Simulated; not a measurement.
## V(100) / 3 layers Au(100) / V(100): conductance against the set of pseudopotentials

A convergence study of V(100) / 3 layers Au(100) / V(100) over the set of pseudopotentials.

Calculated with the unnamed code; unnamed-code plane-wave DFT, PBE, JTH PAW files; ballistic transport by layer matching (Landauer), zero bias, in the first sound run; inputs show where later runs differ.

### Step 1. Set-up

The cell holds 14 atoms: 11 V and 3 Au. Its edges and angles: a = 3.026 Å, b = 3.026 Å, c = 22.199 Å, α = 90.0°, β = 90.0°, γ = 90.0°. It derives from V and Au. Regions: lead, 11 atoms (11 V); films, 3 atoms (3 Au). The structure is stacked along c, and the current runs across the ab planes.

### Step 2. Rung 1

This rung of a ladder sets the set of pseudopotentials to jth, with a cutoff of 1410 eV. Energies from -0.27 to 0.27 eV in steps of 0.036 eV cover the slope of the Fermi function at 300 K, so the program can form a conductance.

Input file input.yaml:

```yaml
crystal:
  lattice:
    - [3.026, 0.0, 0.0]
    - [0.0, 3.026, 0.0]
    - [0.0, 0.0, 22.1987788557]
  atoms:
    - { symbol: V, position: [0.0, 0.0, 0.0340784511] }
    - { symbol: V, position: [0.5, 0.5, 0.1022353533] }
    - { symbol: V, position: [0.0, 0.0, 0.1703922556] }
    - { symbol: V, position: [0.5, 0.5, 0.2385491578] }
    - { symbol: V, position: [0.0, 0.0, 0.30670606] }
    - { symbol: Au, position: [0.5, 0.5, 0.382496857] }
    - { symbol: Au, position: [0.0, 0.0, 0.4659215489] }
    - { symbol: Au, position: [0.5, 0.5, 0.5493462407] }
    - { symbol: V, position: [0.0, 0.0, 0.6251370378] }
    - { symbol: V, position: [0.5, 0.5, 0.69329394] }
    - { symbol: V, position: [0.0, 0.0, 0.7614508422] }
    - { symbol: V, position: [0.5, 0.5, 0.8296077444] }
    - { symbol: V, position: [0.0, 0.0, 0.8977646467] }
    - { symbol: V, position: [0.5, 0.5, 0.9659215489] }
kpoints:
  mp_grid: { grid: [10, 10, 2] }
hamiltonian:
  xc: pbe
  pseudopotentials: { kind: paw, source: jth }
scf:
  occupations: { method: fermi_dirac, width: 0.1 }
output:
  transmission:
    leads: [[0, 1]]
    kmesh: [16, 16]
    e_range: [-0.27, 0.27]
    de: 0.036
```

The run is started by

```bash
> dft run input.yaml --threads 4 --pin off --max-ram 8192MiB --backend cpu --events-out ev --progress --plain --runs-dir out
```

Numbers of over 12 decimals in the logs are rounded to 6 here.

The log of the run:

```text
Warning: <dir> the checks of this V dataset prove no rule for summing its radial tables, as where they were carried onto another mesh than they were made on, and Gregory's rule is taken, under which a leading mesh point left out moves its sums only by what lay on the interval it spanned. That does not make them correct, and they differ from Quantum ESPRESSO's on this file; a re-export a fraction of a mesh step off can move them. hamiltonian.pseudopotentials.radial_quadrature: simpson_from_first_knot sums it by `pw.x`'s rule; on a PAW file no value gives `pw.x`'s numbers. What more to know: hamiltonian.pseudopotentials.radial_quadrature, in the input reference
Warning: <dir> the checks of this Au dataset prove no rule for summing its radial tables, as where they were carried onto another mesh than they were made on, and Gregory's rule is taken, under which a leading mesh point left out moves its sums only by what lay on the interval it spanned. That does not make them correct, and they differ from Quantum ESPRESSO's on this file; a re-export a fraction of a mesh step off can move them. hamiltonian.pseudopotentials.radial_quadrature: simpson_from_first_knot sums it by `pw.x`'s rule; on a PAW file no value gives `pw.x`'s numbers. What more to know: hamiltonian.pseudopotentials.radial_quadrature, in the input reference
Engine: dft, aarch64-unknown-linux-gnu
Pseudopotentials: kind: paw
Pseudopotential: V, paw, valence charge 13, recommended cutoff 1410 eV (normal), V.paw
Pseudopotential: Au, paw, valence charge 11, recommended cutoff 750 eV (normal), Au.paw
Functional definition: PBE
  parameter kappa = 0.804
  parameter beta = 0.066725
  exchange = pbe_x(kappa = kappa, mu = beta*pi^2/3)
  correlation = pbe_c(beta = beta)
Crystal: 14 atoms, lattice volume = 203.267 Å³
Basis set: ecut = 1410 eV, 24443 PW (Γ)
Bands: 106, of which v1, the nominal top of the filled ones, is band 88 counted from 1 (87 counted from 0)
Symmetry: 16 space group operations
Space group: P4/mmm (ITA 123), of the structure as read, at distance tolerance 5.9e-5 Å
k-points: 42 of 200
Non-local potential: V, projectors of the file, l = 0: 2, l = 1: 2, l = 2: 2
Non-local potential: Au, projectors of the file, l = 0: 2, l = 1: 2, l = 2: 2
PAW form: soft (Blöchl's): semilocal exchange-correlation on the pseudo side does not see the compensation charge
PAW one-centre angular grid: V, 590 points (default); XC on 64 Gauss nodes
PAW one-centre angular grid: Au, 590 points (default); XC on 64 Gauss nodes
Initial density: superposition of atomic densities (chi_scale 0.1, normalization cell, long waves of neutral atoms (reshape's long-wave potential 23.01 eV rms, cloud 2.89 Å wide))
Initial wavefunctions: pseudopotential atomic-orbital guess
Functional: x = pbe(κ = 0.804, μ = 0.219515), c = pbe(β = 0.066725)
SCF iter   1: F=—  HF=-63834.779245 eV  |F-HF|=—  |Δ(HF+E_count)|=         —  Δρ=5.91e-1  dr2=1.57e4  ethr=3.10e-3  ⟨swp⟩=5.9  Hψ=19298  notcnv=0
preconditioner: auto → Kerker (q_TF=auto, 2.664 Å⁻¹)  [metal: Δε(μ)=0.001 eV  Ē_g=3.804 eV  σ=0.100 eV  W_gap=0.00  n_scr=62 (ndim 8)  ℏωp=24.4 eV  f_vac=0.000  D(μ)=22.17/eV (n_scr^D=274)]
SCF iter   2: F=—  HF=-63758.049173 eV  |F-HF|=—  |Δ(HF+E_count)|=    7.67e1  Δρ=4.10e-1  dr2=2.10e2  ethr=3.10e-3  ⟨swp⟩=17.5  Hψ=58003  notcnv=0  defer=35
SCF iter   3: F=—  HF=-63667.419816 eV  |F-HF|=—  |Δ(HF+E_count)|=    9.06e1  Δρ=1.30e-1  dr2=4.87e2  ethr=3.10e-3  ⟨swp⟩=15.3  Hψ=36550  notcnv=0  defer=128
SCF iter   4: F=—  HF=-63667.063258 eV  |F-HF|=—  |Δ(HF+E_count)|=   3.57e-1  Δρ=8.08e-2  dr2=4.06e1  ethr=3.10e-3  ⟨swp⟩=8.1  Hψ=11631  notcnv=0  defer=59
SCF iter   5: F=—  HF=-63671.762423 eV  |F-HF|=—  |Δ(HF+E_count)|=    4.70e0  Δρ=3.45e-2  dr2=1.25e1  ethr=3.10e-3  ⟨swp⟩=7.9  Hψ=14047  notcnv=0  defer=65
SCF iter   6: F=—  HF=-63671.172944 eV  |F-HF|=—  |Δ(HF+E_count)|=   5.89e-1  Δρ=1.49e-2  dr2=4.29e0  ethr=3.10e-3  ⟨swp⟩=4.0  Hψ=8198  notcnv=0  defer=15
SCF iter   7: F=—  HF=-63671.055623 eV  |F-HF|=—  |Δ(HF+E_count)|=   1.17e-1  Δρ=7.13e-3  dr2=9.57e-1  ethr=2.44e-3  ⟨swp⟩=3.3  Hψ=6596  notcnv=0  defer=9
SCF iter   8: F=—  HF=-63671.068311 eV  |F-HF|=—  |Δ(HF+E_count)|=   1.27e-2  Δρ=2.56e-3  dr2=2.00e-1  ethr=5.44e-4  ⟨swp⟩=5.4  Hψ=9483  notcnv=0  defer=32
SCF iter   9: F=—  HF=-63671.071538 eV  |F-HF|=—  |Δ(HF+E_count)|=   3.23e-3  Δρ=2.12e-3  dr2=1.24e-1  ethr=1.14e-4  ⟨swp⟩=3.2  Hψ=6601  notcnv=0  defer=20
SCF iter  10: F=—  HF=-63671.068810 eV  |F-HF|=—  |Δ(HF+E_count)|=   2.73e-3  Δρ=1.22e-3  dr2=5.40e-2  ethr=7.05e-5  ⟨swp⟩=2.2  Hψ=4944  notcnv=0  defer=8
SCF iter  11: F=—  HF=-63671.067117 eV  |F-HF|=—  |Δ(HF+E_count)|=   1.69e-3  Δρ=3.24e-4  dr2=3.20e-3  ethr=3.07e-5  ⟨swp⟩=2.9  Hψ=6240  notcnv=0  defer=5
SCF iter  12: F=—  HF=-63671.067336 eV  |F-HF|=—  |Δ(HF+E_count)|=   2.19e-4  Δρ=1.90e-4  dr2=2.01e-4  ethr=1.82e-6  ⟨swp⟩=4.1  Hψ=8536  notcnv=0  defer=6
SCF iter  13: F=—  HF=-63671.067326 eV  |F-HF|=—  |Δ(HF+E_count)|=   1.03e-5  Δρ=1.11e-4  dr2=5.44e-5  ethr=1.14e-7  ⟨swp⟩=3.9  Hψ=8784  notcnv=0  defer=2
SCF iter  14: F=—  HF=-63671.067359 eV  |F-HF|=—  |Δ(HF+E_count)|=   3.31e-5  Δρ=3.07e-5  dr2=2.44e-6  ethr=3.09e-8  ⟨swp⟩=2.9  Hψ=7253  notcnv=0  defer=4
SCF iter  15: F=—  HF=-63671.067359 eV  |F-HF|=—  |Δ(HF+E_count)|=   5.62e-8  Δρ=1.22e-5  dr2=5.02e-7  ethr=1.39e-9  ⟨swp⟩=3.9  Hψ=9015  notcnv=0  defer=1
SCF iter  16: F=—  HF=-63671.067359 eV  |F-HF|=—  |Δ(HF+E_count)|=   5.91e-8  Δρ=7.05e-6  dr2=1.91e-7  ethr=2.85e-10  ⟨swp⟩=3.1  Hψ=7228  notcnv=0
SCF iter  17: F=-63671.067359 eV  HF=-63671.067359 eV  |F-HF|=2.04e-9  |Δ(HF+E_count)|=   2.43e-8  Δρ=1.42e-6  dr2=1.92e-9  ethr=5.68e-11  ⟨swp⟩=16.6  Hψ=20475  notcnv=0
SCF 1 converged in 17 iterations: F = -63671.067359 eV  dr2 = 1.92e-9
  greatest PAW one-centre occupation: 0.997 electrons in one spin orbital (limit 2), on the V atom at site 13 (counted from 0), in its partial waves of l = 0
transmission: 232 of 2295 steps passed
transmission: 459 of 2295 steps passed
[...]
transmission: 2295 of 2295 steps passed
SCF converged after 17 iterations
Free energy (F): -63671.067359 eV
Harris-Foulkes:  -63671.067359 eV  (|F-HF|=2.04e-9)
Internal energy: -63670.433621 eV  (E = F + TS)
E sigma→0 (E₀):  -63670.750490 eV
Entropy (-TS):   -0.633738 eV (-45.267 meV/atom)
Fermi energy:    16.528722 eV
--- Per-component energies (eV) ---
  E_band       = -1225.000332
  E_kinetic    = 3696.605375
  E_local      = -17547.067128  (includes V_loc(G=0)·N_el)
  E_nonlocal   = 3022.254392
  E_hartree    = 6702.324978
  E_xc         = -1391.667672
  E_vxc        = -1730.870797  (∫ρ·V_xc dr)
  E_paw        = -41355.782894  (= ΣΔE_a)
  E_vpaw       = -2070.571998  (= ΣTr[D̂ρ^β])
  E_aug_tail   = -0.000034  (compensation charges beyond the density's cutoff)
  E_ewald      = -16797.100638
  E_smearing   = -0.633738  (= −TS)
  E_closure    = -0.000000  (closes the sum)
  Σ components = -63671.067359   (vs F -63671.067359, Δ=0.00e0)
--- Band table (eV; the first three rows and the last of 42) ---
  k-point 0: bands = [... 84 lower, 16.9107, 16.9115, 16.9115, 16.9334, 17.0083, 17.0363, 17.0363, 17.2022, ... 14 higher]
  k-point 1: bands = [... 84 lower, 16.9114, 16.9145, 16.9145, 16.9328, 17.0096, 17.0221, 17.0221, 17.2007, ... 14 higher]
  k-point 2: bands = [... 84 lower, 16.7168, 16.7848, 16.8354, 16.8513, 16.8537, 16.8765, 17.0269, 17.1467, ... 14 higher]
  k-point 41: bands = [... 84 lower, 16.2899, 16.2899, 16.3173, 16.3173, 17.2667, 17.2667, 17.5499, 17.5499, ... 14 higher]
--- Transmission ---
  basis      : 277 plane waves across, 51 finite elements along
  points     : 45, standing for a mesh of 16 x 16
  filling    : by the input's occupations and mesh, since the crystals that have channels conduct as metals do. If one of these is a semiconductor, that mesh has misplaced its level
  energies   : 16 from -0.270000 to 0.270000 eV about the Fermi level, 0.036000 eV apart; the leads are filled to 0.000000 eV, and channels, transmission and decay are at 0.018000 eV
  crystal 0  : V1, at the sites [0, 1], period 1.5130 Å, over 16.64 Å; its Hamiltonian steps by up to 1.2 meV
    offset         : up to 0.0000 Å between an atom of the period and one for which it stands
    filled         : 10.1 meV over the level at which it is neutral
    channels       : 2.511719e0 a spin
    conductance    : 2.1326e15 S/m² at 300 K; may be off by some 0.0 % by where its bands' edges are placed, 5.8 % from the k-mesh, 1.1 % from the distance to neutral
    slowest decay  : 0.0252 /Å at (0.3750, 0.2500)
  junction   : crystal 0 to crystal 0, -0.60 to 20.09 Å
    transmission   : 5.525332e-1 a spin
    conductance    : 4.7351e14 S/m² at 300 K (4.1328e14 on every other point, 4.7278e14 on every other energy)
    error estimate : 0.2 % from the energy spacing and 0.0 % from band edges of the leads and from resonances (wavevectors taken as independent; lower de), 19.2 % from the k-mesh, 1.0 % from the steps of its leads' Hamiltonians or their offsets (lay more layers), 1.2 % from the distance to neutral
    resistance     : 1.6429e-3 Ω µm² beyond half of each lead's own
```

The job ended after 25 min (4 threads of Arm Neoverse V1, shared host; peak memory 4.7 GiB; 1.6 h of CPU time).

The column dr2 measures how far the density is from self-consistency, as an energy; F and HF (Harris–Foulkes) agree once it is small.

This run has no spin polarisation, although V can carry a moment.

This step gave:

```yaml
free_energy: -63671.0674 eV
energy_at_zero_smearing: -63670.7505 eV
fermi_energy: 16.53 eV
cell_area: 9.157 Å²
step_of_the_lead_s_potential: 1.2 meV
ballistic_conductance_of_the_lead: 2.13e15 S/m²
estimated_errors_of_the_lead_s_conductance: 0, 5.8, 1.1 % (band edges, k-mesh, distance from neutral)
lead_conductance_per_cell: 2.520 G₀
conductance_of_the_junction: 4.74e14 S/m²
junction_conductance_per_cell: 0.5596 G₀
estimated_errors_of_the_junction_s_conductance: 0.2, 0, 19.2, 1, 1.2 % (energy step, band edges, k-mesh, leads' steps, distance from neutral)
area_resistance_that_the_stack_adds_contact_term_taken_off_spin_by_spin: 1.643 fΩ m²
```

Per spin. The transmission, zone mean by energy, zero at the Fermi level:

| energy (eV) | transmission, zone mean |
| --- | --- |
| -0.270 | 0.491 |
| -0.234 | 0.527 |
| -0.198 | 0.528 |
| -0.162 | 0.556 |
| -0.126 | 0.601 |
| -0.090 | 0.619 |
| -0.054 | 0.625 |
| -0.018 | 0.550 |
| 0.018 | 0.553 |
| 0.054 | 0.536 |
| 0.090 | 0.484 |
| 0.126 | 0.497 |
| 0.162 | 0.475 |
| 0.198 | 0.450 |
| 0.234 | 0.470 |
| 0.270 | 0.455 |

Per spin. The open channels, zone mean, lead by energy, zero at the Fermi level:

| energy (eV) | open channels, zone mean, lead |
| --- | --- |
| -0.270 | 2.67 |
| -0.234 | 2.86 |
| -0.198 | 2.82 |
| -0.162 | 2.79 |
| -0.126 | 2.86 |
| -0.090 | 2.78 |
| -0.054 | 2.68 |
| -0.018 | 2.53 |
| 0.018 | 2.51 |
| 0.054 | 2.36 |
| 0.090 | 2.29 |
| 0.126 | 2.07 |
| 0.162 | 2.07 |
| 0.198 | 1.95 |
| 0.234 | 1.95 |
| 0.270 | 1.86 |

Transmission over k1 and k2. At -0.0180 eV from the Fermi level (the log's summary may quote the solved energy on the other side of it).

Ten even steps from '_' (0.00) to '@' (1.99):
```
@@**::____%%##**==**##%%____::**
##::______..==++==++==..______::
--____________::..::____________
__________::::==__==::::________
::%%..__::__--======--__::__..%%
==##==__::----______----::__==##
--**++::====__________====::++**
..====..__==__________==__..====
--**++::====__________====::++**
==##==__::----______----::__==##
::%%..__::__--======--__::__..%%
__________::::==__==::::________
--____________::..::____________
##::______..==++==++==..______::
@@**::____%%##**==**##%%____::**
@@@@##--__::==--..--==::__--##@@
```
Columns: k1 (b1) from -0.5 to 0.438; rows upwards: k2 (b2) from -0.5 to 0.438.

The lead's potential steps by 1.2 meV from period to period, small in itself. The program estimates the junction's conductance to 19 % from the k-mesh, 1.2 % from the leads' distance from neutral and 1 % from their steps.

By hand: 1/G − 1/G_lead = 1/0.4735 − 1/2.133 = 1.64 fΩ m² with G in 10¹⁵ S/m².

### Step 3. Rung 2, cutoff 1142.88 eV

This rung of a ladder sets the set of pseudopotentials to nc-default, with a cutoff of 1142.88 eV.

This step: unnamed-code plane-wave DFT, PBE, norm-conserving files; ballistic transport by layer matching (Landauer), zero bias (unnamed code).

Edit input.yaml of step 2 so:

```diff
@@ -24,3 +24,3 @@
   xc: pbe
-  pseudopotentials: { kind: paw, source: jth }
+  pseudopotentials: { kind: nc }
 scf:
```

The log of the run:

```text
[...]
Crystal: 14 atoms, lattice volume = 203.267 Å³
Basis set: ecut = 1142.878222 eV, 17863 PW (Γ)
Bands: 120, of which v1, the nominal top of the filled ones, is band 100 counted from 1 (99 counted from 0)
Symmetry: 16 space group operations
[...]
k-points: 42 of 200
[...]
--- Transmission ---
  basis      : 221 plane waves across, 58 finite elements along
  points     : 45, standing for a mesh of 16 x 16
[...]
filled         : 10.0 meV over the level at which it is neutral
    channels       : 2.542969e0 a spin
[...]
slowest decay  : 0.0631 /Å at (0.3125, 0.3125)
  junction   : crystal 0 to crystal 0, -0.45 to 20.23 Å
    transmission   : 5.479939e-1 a spin
[...]
resistance     : 1.6571e-3 Ω µm² beyond half of each lead's own
[key lines of the parts left out:]
SCF converged after 24 iterations
Free energy (F): -35068.653482 eV
Fermi energy:    17.511650 eV
```

Run time: 17 min. Hardware: 4 threads; peak memory 3.3 GiB; 58 min of CPU time.

Numbers from this step:

```
free energy                                                                : -35068.6535 eV
energy at zero smearing                                                    : -35068.3384 eV
Fermi energy                                                               : 17.51 eV
step of the lead's potential                                               : 1.9 meV
estimated errors of the lead's conductance                                 : 0, 5.8, 1 % (band edges, k-mesh, distance from neutral)
lead conductance per cell                                                  : 2.513 G₀
conductance of the junction                                                : 4.70e14 S/m²
junction conductance per cell                                              : 0.5555 G₀
estimated errors of the junction's conductance                             : 0.2, 0, 19.3, 1.6, 1.2 % (energy step, band edges, k-mesh, leads' steps, distance from neutral)
area resistance that the stack adds (contact term taken off, spin by spin) : 1.657 fΩ m²
```

Per spin. The transmission, zone mean by energy, zero at the Fermi level:

| energy (eV) | transmission, zone mean |
| --- | --- |
| -0.270 | 0.487 |
| -0.234 | 0.524 |
| -0.198 | 0.524 |
| -0.162 | 0.552 |
| -0.126 | 0.597 |
| -0.090 | 0.614 |
| -0.054 | 0.611 |
| -0.018 | 0.555 |
| 0.018 | 0.548 |
| 0.054 | 0.532 |
| 0.090 | 0.482 |
| 0.126 | 0.493 |
| 0.162 | 0.456 |
| 0.198 | 0.448 |
| 0.234 | 0.468 |
| 0.270 | 0.452 |

The conductance of the junction is 4.7e14 S/m², 0.73 % under the 4.7e14 S/m² of the last finished run, within the error estimates, leads' steps apart, of 19 and 19 %.

[end of part 1 of 2]

[Logs are printed without paths, hosts, clocks, repeated set-up lines and the standing remarks that a program may print on its own settings, such as how far it seeks lower states.]

[Hosts, paths, dates, database ids (printed as entryN), source tags and the programs' standing remarks are cut or masked in the printed files.]
